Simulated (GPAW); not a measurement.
Computed results, one entry a study.

```cif
data_zns
_symmetry_space_group_name_H-M 'F-43m'
_symmetry_Int_Tables_number 216
_cell_length_a 5.4100
_cell_length_b 5.4100
_cell_length_c 5.4100
_cell_angle_alpha 90.000
_cell_angle_beta 90.000
_cell_angle_gamma 90.000
_cell_volume 158.34
loop_
_atom_site_label
_atom_site_type_symbol
_atom_site_symmetry_multiplicity
_atom_site_Wyckoff_symbol
_atom_site_fract_x
_atom_site_fract_y
_atom_site_fract_z
_atom_site_occupancy
Zn1 Zn 4 a 0.00000 0.00000 0.00000 1
S1 S 4 c 0.25000 0.75000 0.75000 1
_calc_subject 'S K ELNES/XANES of zinc-blende (ZnS)₁₋ₓ(CdS)ₓ at x = 0 from DFT'
_calc_method 'X-ray absorption from dipole matrix elements to empty bands, plane-wave PAW LDA (and 1 further level or step)'
_calc_program 'GPAW 26.7.0'
_calc_settings_of_one_run 'absorber element S, edge K, core hole XCH, cutoff 400 eV, 3×3×3 k-mesh, smearing width 0.04 eV, charge keyword -1 e, hole distance 7.651 Å, k mesh spectrum 4×4×4, empty bands 162, core width tabulated 0.59 eV'
_calc_cost '5 runs, 15 min in all on 4 MPI ranks of Arm Neoverse N1, shared host (the runs of this entry)'
_calc_absorber_and_edge 'S K, atom 2 of the ground-state input (counted from 1)'
_calc_surroundings '4 Zn at 2.34 Å (tetrahedral)'
_calc_highest_intensity_below_16_ev '2.7 eV above the zero, height 1.94'
_calc_photon_energy_of_the_zero_with_the_added_terms '2458.5 eV (raw 2475.3 eV; LDA puts this hole about 9 eV below PBE, itself good to a few eV)'
```

[Logs are printed without paths, hosts, clocks, repeated set-up lines and the standing remarks that a program may print on its own settings, such as how far it seeks lower states.]

[Hosts, paths, dates, database ids (printed as entryN), source tags and the programs' standing remarks are cut or masked in the printed files.]

[Lists of maxima count a maximum above −3 eV only where it reaches 4 % of the highest in the window and stands out from its surroundings by 2 % of it (1.5 % where it reaches 55 %); shoulders and weaker maxima are passed over, and of the rest the first, up to two pre-edge ones and the few strongest are named.]
